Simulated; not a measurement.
# The stack of 1T-SnS2 under 1T-HfS2, upper layer turned by 180° under a gate, part 2 of 3

Wanted: Fermi level and gate voltage of the stack of 1T-SnS2 under 1T-HfS2, upper layer turned by 180° as it is charged.

Plane-wave DFT, PBE-D3(BJ), built-in PAW.

So far. Step 2 (Relaxation): The lattice constant a goes from 3.670 to 3.640 Å.

### Step 3. Gated layer, added electrons 0, start network

The slab is cut off from its images along the normal. A charged sheet stands for each gate, the layer takes the opposite charge, and a barrier ahead of the sheet keeps electrons from leaking to it. The uncharged case sets the zero; a dense mesh is needed because few carriers fill a small part of the zone.

The cell differs from the one that the last finished run ended in (c 47.027 → 46.842 Å).

input.yaml reads:

```yaml
crystal:
  lattice:
    - [3.6398617683, 0.0, 0.0]
    - [-1.8199308841, 3.1522127576, 0.0]
    - [0.0, 0.0, 46.8424067818]
  atoms:
    - { symbol: S, position: [0.6666666667, 0.3333333333, 0.4056153666] }
    - { symbol: Sn, position: [0.0, 0.0, 0.4374705185] }
    - { symbol: S, position: [0.3333333333, 0.6666666667, 0.4692649558] }
    - { symbol: S, position: [0.6666666667, 0.3333333333, 0.5327515624] }
    - { symbol: Hf, position: [0.3333333333, 0.6666666667, 0.5635410793] }
    - { symbol: S, position: [0.0, 0.0, 0.5943846334] }
  periodic: [true, true, false]
  symmetry: { detect: true }
kpoints:
  mp_grid: { grid: [48, 48, 1] }
  band_path:
    path: [[0, 0, 0], [0.5, 0, 0], [0.33333333, 0.33333333, 0], [0, 0, 0]]
    npoints: 16
hamiltonian:
  xc: pbe
  dispersion: d3bj
scf:
  occupations: { method: fermi_dirac, width: 0.02585 }
  convergence: { dr2_threshold: 1.0e-10 }
output:
  forces: true
  eigenvalues: true
  dos: { projected: true, e_range: [-3, 3], de: 0.01 }
  write_potential: true
  write_density: true
  volumetric_format: npy
  elf: true
external_charges:
  - { charge: 0, barrier: 10, axis: 3, height: 32.342, sigma: 0.25 }
```

On the command line:

```sh
> dft run input.yaml --threads 4 --pin off --max-ram 12288MiB --backend cpu --events-out ev --progress --plain --runs-dir out
```

Numbers of over 12 decimals in the logs are rounded to 6 here.

What it wrote:

```text
[...]
Crystal: 6 atoms, lattice volume = 537.452 Å³
Basis set: ecut = 420 eV, 10321 PW (Γ), exchange–correlation on 50×50×640 points (8 copies of the dense FFT grid, shifted against one another)
Bands: 39, of which v1, the nominal top of the filled ones, is band 32 counted from 1 (31 counted from 0)
Symmetry: 6 space group operations
[...]
k-points: 217 of 2304 (time reversal used)
[...]
SCF iter   1: F=—  HF=-25361.272235 eV  |F-HF|=—  |Δ(HF+E_count)|=         —  Δρ=7.80e-4  dr2=3.96e-3  ethr=1.77e-3  ⟨swp⟩=18.5  Hψ=66726  notcnv=0  defer=12
[...]
SCF iter  11: F=-25361.272606 eV  HF=-25361.272606 eV  |F-HF|=1.77e-9  |Δ(HF+E_count)|=   7.85e-9  Δρ=1.31e-7  dr2=6.38e-11  ethr=1.00e-12  ⟨swp⟩=22.7  Hψ=86918  notcnv=0
SCF 1 converged in 11 iterations: F = -25361.272606 eV  dr2 = 6.38e-11
[...]
NSCF: frozen V_eff on 49 k-points
[...]
SCF converged after 11 iterations
Free energy (F): -25361.272606 eV
[...]
Internal energy: -25361.272606 eV  (E = F + TS)
E sigma→0 (E₀):  -25361.272606 eV
Fermi energy:    -5.853668 eV
[...]
--- Forces (eV/Å), atoms and charges each counted from 1 ---
  atom   1  S      0.00000000    -0.00000000    -0.00018551
  atom   2  Sn     0.00000000     0.00000000     0.00009956
  atom   3  S      0.00000000     0.00000000     0.00045691
  atom   4  S      0.00000000    -0.00000000    -0.00000672
  atom   5  Hf     0.00000000    -0.00000000    -0.00003142
  atom   6  S      0.00000000     0.00000000    -0.00051069
  external charge   1     0.00000000     0.00000000     0.00017920
  max |Σ_I F_I| component, the external charges' with the atoms': 1.32e-6 eV/Å
--- Band table (eV; the first three rows and the last of 217) ---
  k-point 0: bands = [... 28 lower, -6.7877, -6.7877, -6.4273, -6.4273, -4.3504, -4.3504, -4.1260, -3.5442, ... 3 higher]
  k-point 1: bands = [... 28 lower, -6.8048, -6.7807, -6.4637, -6.4412, -4.3450, -4.3329, -4.1041, -3.5332, ... 3 higher]
  k-point 2: bands = [... 28 lower, -6.8343, -6.7641, -6.5672, -6.4811, -4.3328, -4.2821, -4.0435, -3.5002, ... 3 higher]
  k-point 216: bands = [... 28 lower, -8.2716, -8.2528, -7.3521, -7.3410, -4.1045, -3.6233, -2.8052, -2.7747, ... 3 higher]
```

Run time: 3.6 min. Hardware: 4 threads of Arm Neoverse V1, shared host; peak memory 3.1 GiB.

In the SCF lines HF is the Harris–Foulkes energy and dr2 the Hartree energy of the density residual, in eV; the loop may stop once dr2 is under the threshold and the program's other checks hold. Hψ counts applications of the Hamiltonian.

Numbers from this step:

- gap on the k-mesh: 1.170 eV
- gap along the path: 1.170 eV
- smallest direct gap along the path: 1.721 eV
- gap, the smaller of path and mesh: 1.170 eV
- potential beyond the upper barrier and gate, less the barrier, from the Fermi level: 5.825 eV

Running mean over a fixed 2.8 Å (it still follows the layers) of the planar mean; beyond a gate it holds the 10 eV model barrier. Table of electron's electrostatic potential energy less the Fermi level by z:

z (Å), electron's electrostatic potential energy less the Fermi level (eV) and a bar from the least value:
```
        4        5.9 #################
        5        5.9 #################
        6        5.9 #################
        7        5.9 #################
        8        5.9 #################
        9        5.9 #################
       10        5.9 #################
       11        5.9 #################
       12        5.9 #################
       13        5.9 #################
       14        5.9 #################
       15        5.9 #################
       16        5.9 #################
       17        5.2 ################
       18        1.6 ############
       19       -2.0 #######
       20       -4.2 ####
       21       -4.2 ####
       22       -2.1 #######
       23        0.8 ###########
       24        0.6 ##########
       25       -3.8 #####
       26       -7.5 
       27       -7.1 
       28       -2.6 ######
       29        2.2 ############
       30        5.4 #################
       31        6.3 ##################
       32        9.6 ######################
       33       13.2 ###########################
       34       15.8 ##############################
       35       15.8 ##############################
       36       15.8 ##############################
       37       15.8 ##############################
       38       15.8 ##############################
       39       15.8 ##############################
       40       15.8 ##############################
       41       15.8 ##############################
       42       15.8 ##############################
       43       15.8 ##############################
```

The density of states has structure finer than the step of the table below, so its rows give means over 0.2 eV, whole bins alone (the curve runs from -3 to 2.59 eV). Peaks (eV: height): -2.94: 15.0, -2.67: 22.4, -1.90: 10.2, -1.48: 11.5, -1.38: 20.4, -1.23: 10.3, -1.17: 14.3.

The density of states by energy, zero at the Fermi level of the run, which the smearing sets inside the gap; means over each step:

| energy (eV) | density of states (states/eV a cell) |
| --- | --- |
| -2.8 | 5.52 |
| -2.6 | 7.21 |
| -2.4 | 3.05 |
| -2.2 | 2.81 |
| -2.0 | 4.54 |
| -1.8 | 5.99 |
| -1.6 | 6.97 |
| -1.4 | 7.76 |
| -1.2 | 7.69 |
| -1.0 | 4.09 |
| -0.8 | 2.91 |
| -0.6 | 0.208 |
| -0.4 | 0 |
| -0.2 | 0 |
| 0.0 | 0 |
| 0.2 | 0 |
| 0.4 | 0 |
| 0.6 | 0.406 |
| 0.8 | 1.00 |
| 1.0 | 1.96 |
| 1.2 | 2.22 |
| 1.4 | 2.67 |
| 1.6 | 3.88 |
| 1.8 | 4.20 |
| 2.0 | 3.32 |
| 2.2 | 2.47 |
| 2.4 | 1.30 |

Projected DOS per atom over height of the atomic layer and energy from the Fermi level. Layers: S Sn S S Hf S from below.

Ten even steps from '_' (0.00 states/eV) to '@' (2.53 states/eV), each cell a mean:
```
________--__
......__--__
..::..__==__
::--::__**__
......__**__
__..____--__
________--__
________..__
____________
____________
____________
____________
____________
::__::--__--
%%__%%::__::
@@__@@--__--
##__##++..++
==__--++..**
::__::--..--
::__..::..--
++..--##--##
::..::++++##
```
Columns: height of the atomic layer (Å) from 19 to 27.8 (not evenly spaced); rows upwards: energy from the Fermi level (eV) from -2.98 to 2.57.

Electronic bands along the path, in eV, zero at the Fermi level of the run, which the smearing sets inside the gap:

| point | band 29 | band 30 | band 31 | band 32 | band 33 | band 34 | band 35 | band 36 |
| --- | --- | --- | --- | --- | --- | --- | --- | --- |
| Γ | -0.93 | -0.93 | -0.57 | -0.57 | 1.50 | 1.50 | 1.73 | 2.31 |
| halfway | -1.53 | -1.47 | -0.99 | -0.93 | 1.13 | 1.77 | 2.77 | 3.15 |
| M | -1.89 | -1.64 | -1.40 | -1.12 | 0.60 | 0.88 | 3.55 | 3.60 |
| halfway | -2.48 | -2.00 | -1.56 | -1.33 | 1.38 | 1.63 | 3.30 | 3.38 |
| K | -2.42 | -2.40 | -1.50 | -1.49 | 1.75 | 2.23 | 3.05 | 3.08 |
| halfway | -2.05 | -1.72 | -1.23 | -1.03 | 1.82 | 2.08 | 2.14 | 3.56 |
| Γ | -0.93 | -0.93 | -0.57 | -0.57 | 1.50 | 1.50 | 1.73 | 2.31 |

ELF in the ca plane at fractional y = 0.000, with atoms of Sn and S within 0.2 Å of it. It is the smooth field of the valence electrons, not physical close to the nuclei.

Ten even steps from '0' (0.00) to '9' (0.84), each cell a mean:
```
00000000000000000000122000221000000000014896
00000000000000000012333212333210000122212699
00000000000000001245654322356541003566411269
00000000000000013578875322578873015898521124
00000000000000024789886312588983016999521101
00000000000000014688886312578873016999521112
00000000000000002467765322467752014787411147
00000000000000000123443222344320001344211489
00000000000000000001222101222100000011113798
00000000000000000000122000221000000000014894
```
Columns run along c (16.0 Å, from fractional 0.25 to 0.59 of the cell), rows up along a (3.6 Å). Atoms in or near the plane, at fractional coordinates: Sn at (0.44, 0.00).

Electrostatic potential energy in the ca plane at fractional y = 0.000, with atoms of Sn and S within 0.2 Å of it. With pseudopotentials it is smooth inside the atoms' cores, unlike the true potential.

Values in eV, 6 rows by 16 columns, each cell a mean:
```
  0   0   0   0   0   0  -1  -6 -13 -14  -5  -1  -1  -2  -4 -16
  0   0   0   0   0   0  -1  -5 -14 -13  -4  -1  -1  -4  -8  -9
  0   0   0   0   0   0  -2  -7  -5  -5  -6  -2  -2  -8 -14 -10
  0   0   0   0   0   0  -2  -6  -6  -6  -6  -2  -2  -7 -13  -9
  0   0   0   0   0   0  -1  -5 -17 -16  -4  -1  -1  -3  -6 -11
  0   0   0   0   0   0  -1  -7 -10 -11  -6  -1  -1  -2  -4 -17
```
Columns run along c (16.0 Å, from fractional 0.25 to 0.59 of the cell; values clipped at the 3rd and 97th percentile), rows up along a (3.6 Å). Atoms in or near the plane, at fractional coordinates: Sn at (0.44, 0.00).

Valence density in the ca plane at fractional y = 0.000, with atoms of Sn and S within 0.2 Å of it. It is the smooth field of the valence electrons, not physical close to the nuclei.

Values in units of 1e0 e/Å³, 6 rows by 16 columns, each cell a mean:
```
0.0 0.1 3.1 4.1 0.2 0.0 0.0 0.1 0.1 0.6 0.9 0.4 0.0 0.0 0.0 0.0
0.0 0.2 0.4 0.5 0.2 0.1 0.1 0.2 0.2 0.3 0.5 0.1 0.0 0.0 0.0 0.0
0.1 0.3 0.2 0.2 0.3 0.1 0.1 0.4 0.4 0.2 0.1 0.0 0.0 0.0 0.0 0.0
0.1 0.3 0.2 0.2 0.3 0.1 0.1 0.3 0.3 0.2 0.2 0.0 0.0 0.0 0.0 0.0
0.0 0.2 0.8 0.9 0.2 0.0 0.0 0.1 0.1 0.4 0.8 0.2 0.0 0.0 0.0 0.0
0.0 0.1 4.6 6.1 0.2 0.0 0.0 0.0 0.1 0.7 0.8 0.4 0.0 0.0 0.0 0.0
```
Columns run along c (16.0 Å, from fractional 0.38 to 0.72 of the cell), rows up along a (3.6 Å). Atoms in or near the plane, at fractional coordinates: Sn at (0.44, 0.00), S at (0.59, 0.00).

The gap, the smaller of path and mesh, is 1.170 eV.

### Step 4. Gated layer, added electrons 0.5×10¹³ per cm², start atoms

input.yaml, the sections that differ from step 3:

```yaml
total_charge: -0.005737
kpoints:
  mp_grid: { grid: [48, 48, 1] }
output:
  forces: true
  eigenvalues: true
  write_potential: true
  write_density: true
  volumetric_format: npy
external_charges:
  - { charge: 0, barrier: 10, axis: 3, height: 32.342, sigma: 0.25 }
  - { charge: 0.005737, axis: 3, height: 33.842, sigma: 0.5 }
# crystal, hamiltonian, scf: as in step 3
```

What it wrote:

```text
[...]
Crystal: 6 atoms, lattice volume = 537.452 Å³
Basis set: ecut = 420 eV, 10321 PW (Γ), exchange–correlation on 50×50×640 points (8 copies of the dense FFT grid, shifted against one another)
Bands: 39, of which v1, the nominal top of the filled ones, is band 32 counted from 1 (31 counted from 0)
Symmetry: 6 space group operations
[...]
k-points: 217 of 2304 (time reversal used)
[...]
SCF iter   1: F=—  HF=-25362.710168 eV  |F-HF|=—  |Δ(HF+E_count)|=         —  Δρ=2.42e-2  dr2=4.85e0  ethr=3.10e-3  ⟨swp⟩=17.9  Hψ=64937  notcnv=0
[...]
SCF iter  16: F=-25361.301642 eV  HF=-25361.301642 eV  |F-HF|=2.33e-10  |Δ(HF+E_count)|=  2.91e-10  Δρ=5.12e-8  dr2=2.84e-11  ethr=1.00e-12  ⟨swp⟩=25.7  Hψ=77523  notcnv=0
SCF 1 converged in 16 iterations: F = -25361.301642 eV  dr2 = 2.84e-11
[...]
SCF converged after 16 iterations
Free energy (F): -25361.301642 eV
[...]
Internal energy: -25361.301152 eV  (E = F + TS)
E sigma→0 (E₀):  -25361.301397 eV
Entropy (-TS):   -0.000490 eV (-0.082 meV/atom)
Fermi energy:    -5.062154 eV
[...]
--- Forces (eV/Å), atoms and charges each counted from 1 ---
  atom   1  S      0.00000000    -0.00000000     0.00130017
  atom   2  Sn     0.00000000     0.00000000    -0.00460692
  atom   3  S      0.00000000     0.00000000     0.00409334
  atom   4  S     -0.00000000    -0.00000000     0.00800387
  atom   5  Hf     0.00000000    -0.00000000    -0.02550217
  atom   6  S      0.00000000     0.00000000     0.01676978
  external charge   1     0.00000000     0.00000000     0.00020001
  external charge   2     0.00000000     0.00000000    -0.00025952
  max |Σ_I F_I| component, the external charges' with the atoms': 1.42e-6 eV/Å
--- Band table (eV; the first three rows and the last of 217) ---
  k-point 0: bands = [... 28 lower, -6.5419, -6.5419, -6.2162, -6.2162, -4.1373, -4.1373, -3.8842, -3.3308, ... 3 higher]
  k-point 1: bands = [... 28 lower, -6.5595, -6.5349, -6.2526, -6.2301, -4.1318, -4.1198, -3.8623, -3.3197, ... 3 higher]
  k-point 2: bands = [... 28 lower, -6.5970, -6.5186, -6.3559, -6.2697, -4.1195, -4.0690, -3.8020, -3.2867, ... 3 higher]
  k-point 216: bands = [... 28 lower, -8.0584, -8.0514, -7.1112, -7.0974, -3.8596, -3.4105, -2.5924, -2.5636, ... 3 higher]
```

Elapsed: 4 min, on 4 threads; peak memory 3.1 GiB; 16 min of CPU time.

Numbers from this step:

| Quantity | Value |
| --- | --- |
| energy at zero smearing | -25361.3014 eV |
| potential beyond the upper barrier and gate, less the barrier, from the Fermi level | 4.786 eV |

Against the uncharged case this takes +1.04 V.

### Step 5. Gated layer, added electrons -0.5×10¹³ per cm², start atoms

Changes to input.yaml since step 4:

```diff
@@ -14,3 +14,3 @@
   symmetry: { detect: true }
-total_charge: -0.005737
+total_charge: 0.005737
 kpoints:
@@ -31,2 +31,2 @@
   - { charge: 0, barrier: 10, axis: 3, height: 32.342, sigma: 0.25 }
-  - { charge: 0.005737, axis: 3, height: 33.842, sigma: 0.5 }
+  - { charge: -0.005737, axis: 3, height: 33.842, sigma: 0.5 }
```

What it wrote:

```text
[...]
Crystal: 6 atoms, lattice volume = 537.452 Å³
Basis set: ecut = 420 eV, 10321 PW (Γ), exchange–correlation on 50×50×640 points (8 copies of the dense FFT grid, shifted against one another)
Bands: 39, of which v1, the nominal top of the filled ones, is band 32 counted from 1 (31 counted from 0)
Symmetry: 6 space group operations
[...]
k-points: 217 of 2304 (time reversal used)
[...]
--- Band table (eV; the first three rows and the last of 217) ---
  k-point 0: bands = [... 28 lower, -7.0192, -7.0192, -6.6562, -6.6562, -4.5784, -4.5784, -4.3565, -3.7699, ... 3 higher]
  k-point 1: bands = [... 28 lower, -7.0361, -7.0122, -6.6926, -6.6701, -4.5730, -4.5609, -4.3345, -3.7589, ... 3 higher]
  k-point 2: bands = [... 28 lower, -7.0633, -6.9955, -6.7960, -6.7100, -4.5608, -4.5101, -4.2740, -3.7258, ... 3 higher]
  k-point 216: bands = [... 28 lower, -8.4991, -8.4716, -7.5834, -7.5724, -4.3359, -3.8505, -3.0325, -3.0007, ... 3 higher]
[key lines of the parts left out:]
SCF converged after 16 iterations
Free energy (F): -25361.234829 eV
Fermi energy:    -6.656012 eV
```

Wall time 4.2 min (4 threads); peak memory 3.1 GiB.

Against the uncharged case this takes -1.03 V.

### Step 6. Gated layer, added electrons 2×10¹³ per cm², start atoms

Changes to input.yaml since step 5:

```diff
@@ -14,3 +14,3 @@
   symmetry: { detect: true }
-total_charge: 0.005737
+total_charge: -0.022947
 kpoints:
@@ -31,2 +31,2 @@
   - { charge: 0, barrier: 10, axis: 3, height: 32.342, sigma: 0.25 }
-  - { charge: -0.005737, axis: 3, height: 33.842, sigma: 0.5 }
+  - { charge: 0.022947, axis: 3, height: 33.842, sigma: 0.5 }
```

What it wrote:

```text
[...]
Crystal: 6 atoms, lattice volume = 537.452 Å³
Basis set: ecut = 420 eV, 10321 PW (Γ), exchange–correlation on 50×50×640 points (8 copies of the dense FFT grid, shifted against one another)
Bands: 39, of which v1, the nominal top of the filled ones, is band 32 counted from 1 (31 counted from 0)
Symmetry: 6 space group operations
[...]
k-points: 217 of 2304 (time reversal used)
[...]
--- Band table (eV; the first three rows and the last of 217) ---
  k-point 0: bands = [... 28 lower, -5.8244, -5.8244, -5.5684, -5.5684, -3.4820, -3.4820, -3.1760, -2.6776, ... 3 higher]
  k-point 1: bands = [... 28 lower, -5.8426, -5.8176, -5.6045, -5.5820, -3.4765, -3.4646, -3.1544, -2.6664, ... 3 higher]
  k-point 2: bands = [... 28 lower, -5.8895, -5.8022, -5.7072, -5.6206, -3.4642, -3.4139, -3.0947, -2.6332, ... 3 higher]
  k-point 216: bands = [... 28 lower, -7.4316, -7.4078, -6.4022, -6.3835, -3.1436, -2.7564, -1.9395, -1.9152, ... 3 higher]
[key lines of the parts left out:]
SCF converged after 15 iterations
Free energy (F): -25361.372652 eV
Fermi energy:    -4.347092 eV
```

It took 4 min on 4 threads; peak memory 3.1 GiB.

Against the uncharged case this takes +2.47 V.

### Step 7. Gated layer, added electrons -2×10¹³ per cm², start atoms

Changes to input.yaml since step 6:

```diff
@@ -14,3 +14,3 @@
   symmetry: { detect: true }
-total_charge: -0.022947
+total_charge: 0.022947
 kpoints:
@@ -31,2 +31,2 @@
   - { charge: 0, barrier: 10, axis: 3, height: 32.342, sigma: 0.25 }
-  - { charge: 0.022947, axis: 3, height: 33.842, sigma: 0.5 }
+  - { charge: -0.022947, axis: 3, height: 33.842, sigma: 0.5 }
```

What it wrote:

```text
[...]
Crystal: 6 atoms, lattice volume = 537.452 Å³
Basis set: ecut = 420 eV, 10321 PW (Γ), exchange–correlation on 50×50×640 points (8 copies of the dense FFT grid, shifted against one another)
Bands: 39, of which v1, the nominal top of the filled ones, is band 32 counted from 1 (31 counted from 0)
Symmetry: 6 space group operations
[...]
k-points: 217 of 2304 (time reversal used)
[...]
--- Band table (eV; the first three rows and the last of 217) ---
  k-point 0: bands = [... 28 lower, -7.7169, -7.7169, -7.3435, -7.3435, -5.2631, -5.2631, -5.0513, -4.4484, ... 3 higher]
  k-point 1: bands = [... 28 lower, -7.7334, -7.7099, -7.3798, -7.3574, -5.2577, -5.2455, -5.0292, -4.4373, ... 3 higher]
  k-point 2: bands = [... 28 lower, -7.7515, -7.6932, -7.4829, -7.3973, -5.2456, -5.1948, -4.9685, -4.4042, ... 3 higher]
  k-point 216: bands = [... 28 lower, -9.1822, -9.1287, -8.2801, -8.2699, -5.0335, -4.5330, -3.7152, -3.6794, ... 3 higher]
[key lines of the parts left out:]
SCF converged after 14 iterations
Free energy (F): -25361.105346 eV
Fermi energy:    -7.410221 eV
```

The job ended after 3.7 min (4 threads; peak memory 3.1 GiB).

Against the uncharged case this takes -2.49 V.

### Step 8. Gated layer, added electrons 6×10¹³ per cm²

input.yaml, the sections that differ from step 7:

```yaml
total_charge: -0.068842
kpoints:
  mp_grid: { grid: [48, 48, 1] }
  band_path:
    path: [[0, 0, 0], [0.5, 0, 0], [0.33333333, 0.33333333, 0], [0, 0, 0]]
    npoints: 16
output:
  forces: true
  eigenvalues: true
  dos: { projected: true, e_range: [-3, 3], de: 0.01 }
  write_potential: true
  write_density: true
  volumetric_format: npy
  elf: true
external_charges:
  - { charge: 0, barrier: 10, axis: 3, height: 32.342, sigma: 0.25 }
  - { charge: 0.068842, axis: 3, height: 33.842, sigma: 0.5 }
# crystal, hamiltonian, scf: as in step 7
```

What it wrote:

```text
[...]
Crystal: 6 atoms, lattice volume = 537.452 Å³
Basis set: ecut = 420 eV, 10321 PW (Γ), exchange–correlation on 50×50×640 points (8 copies of the dense FFT grid, shifted against one another)
Bands: 39, of which v1, the nominal top of the filled ones, is band 32 counted from 1 (31 counted from 0)
Symmetry: 6 space group operations
[...]
k-points: 217 of 2304 (time reversal used)
[...]
--- Band table (eV; the first three rows and the last of 217) ---
  k-point 0: bands = [... 28 lower, -3.9750, -3.9750, -3.8213, -3.8213, -1.7130, -1.7130, -1.3483, -0.9266, ... 3 higher]
  k-point 1: bands = [... 28 lower, -3.9945, -3.9692, -3.8566, -3.8338, -1.7075, -1.6956, -1.3274, -0.9154, ... 3 higher]
  k-point 2: bands = [... 28 lower, -4.0498, -3.9590, -3.9562, -3.8668, -1.6959, -1.6454, -1.2693, -0.8820, ... 3 higher]
  k-point 216: bands = [... 28 lower, -5.6975, -5.6620, -4.5615, -4.5364, -1.2944, -0.9916, -0.1803, -0.1676, ... 3 higher]
[key lines of the parts left out:]
SCF converged after 15 iterations
Free energy (F): -25361.450817 eV
Fermi energy:    -2.518128 eV
```

Run time: 4.4 min. Hardware: 4 threads; peak memory 3.1 GiB.

Against the uncharged case this takes +6.16 V.

(Continued in part 3 of 3.)

[Logs are printed without paths, hosts, clocks, repeated set-up lines and the standing remarks that a program may print on its own settings, such as how far it seeks lower states.]

[Hosts, paths, dates, database ids (printed as entryN), source tags and the programs' standing remarks are cut or masked in the printed files.]

[Maps of the electrostatic potential energy from the program leave out the sawtooth potential of an applied field or a dipole correction, so their vacuum need not be flat; planar profiles and work functions include it.]

[The density of states shown here was stored with 400 of the rows of the run's finer table, so its peaks can read low, often by over a quarter, or be missed, and its means over a window can be off by a tenth or more.]
